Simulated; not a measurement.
```
! title: V wire along [100], 5 atoms a period: bands along the axis
! method: DFT PBE, plane waves, PAW; relaxation of a wire's period; PAW set soft_1 (and 1 further level or step)
! program: unnamed code
! settings of one run: cutoff 420 eV, 1×1×27 k-mesh, Fermi-Dirac occupations, smearing width 0.05 eV, PAW set soft 1
! cost: 2 runs, 21 s in all on 4 threads of AMD EPYC 9R14 (Zen 4), shared host (the runs of this entry)
! notes: This run has no spin polarisation, although V can carry a moment. Values taken over the cell’s volume include its vacuum.
! cell length, PBE: 2.869 Å
! ballistic conductance by band crossings, a lower bound, PBE: 5 G₀
CELL_PARAMETERS angstrom
9.79000 0.00000 0.00000
0.00000 9.79000 0.00000
0.00000 0.00000 2.86906
ATOMIC_POSITIONS crystal
V 0.50000 0.50000 0.00000
V 0.36610 0.36610 0.50000
V 0.36610 0.63390 0.50000
V 0.63390 0.36610 0.50000
V 0.63390 0.63390 0.50000
```

[Logs are printed without paths, hosts, clocks, repeated set-up lines and the standing remarks that a program may print on its own settings, such as how far it seeks lower states.]

[Hosts, paths, dates, database ids (printed as entryN), source tags and the programs' standing remarks are cut or masked in the printed files.]
